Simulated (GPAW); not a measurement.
An input for GPAW 26.7.0 (NaI (honeycomb monolayer)):

```python
import json
import numpy as np
from gpaw.mpi import world
from gpaw.response.g0w0 import G0W0

gw = G0W0('full.gpw',
    filename='gw',
    kpts=[0, 4],
    bands=(5, 9),
    ecut=48,
    nbands=190,
    truncation='2D',
    integrate_gamma='sphere',
    q0_correction=True,
    frequencies={'type': 'nonlinear', 'domega0': 0.15, 'omega2': 15.0},
    eta=0.1,
    nblocksmax=True)
gw.calculate()
res = {mode: {k: v for k, v in r.items() if k != 'sigma_eskwn'}
       for mode, r in gw.all_results.items()}

if world.rank == 0:
    with open('result.json', 'w') as f:
        json.dump(res, f, default=lambda x: x.tolist())
```

```sh
mpirun -n 4 gpaw python run.py
```

The stored states that it reads are on a 6×6×1 mesh. The cell holds 2 atoms: 1 Na and 1 I. Its edges and angles: a = 5.057 Å, b = 5.057 Å, c = 11.400 Å, α = 90.0°, β = 90.0°, γ = 120.0°. Vacuum lies along c.

Question: How long will it take on 4 MPI ranks of Arm Neoverse V1, shared host, and how much memory?

It took 74 s; on shared hardware allow 37 s to 2.5 min. Peak host memory was 1.6 GiB.

The screening grows as filled bands × empty bands × pairs of k points, times the square of the screening basis for the matrix.

[Paths, hosts, dates, memory and timing lines, banners, echoed tables and standing remarks are left out of the program output.]

[Logs are printed without paths, hosts, clocks, repeated set-up lines and the standing remarks that a program may print on its own settings, such as how far it seeks lower states.]

[Runs of the session that timed out or met a known fault of the program may be left out.]

[Hosts, paths, dates, database ids (printed as entryN), source tags and the programs' standing remarks are cut or masked in the printed files.]
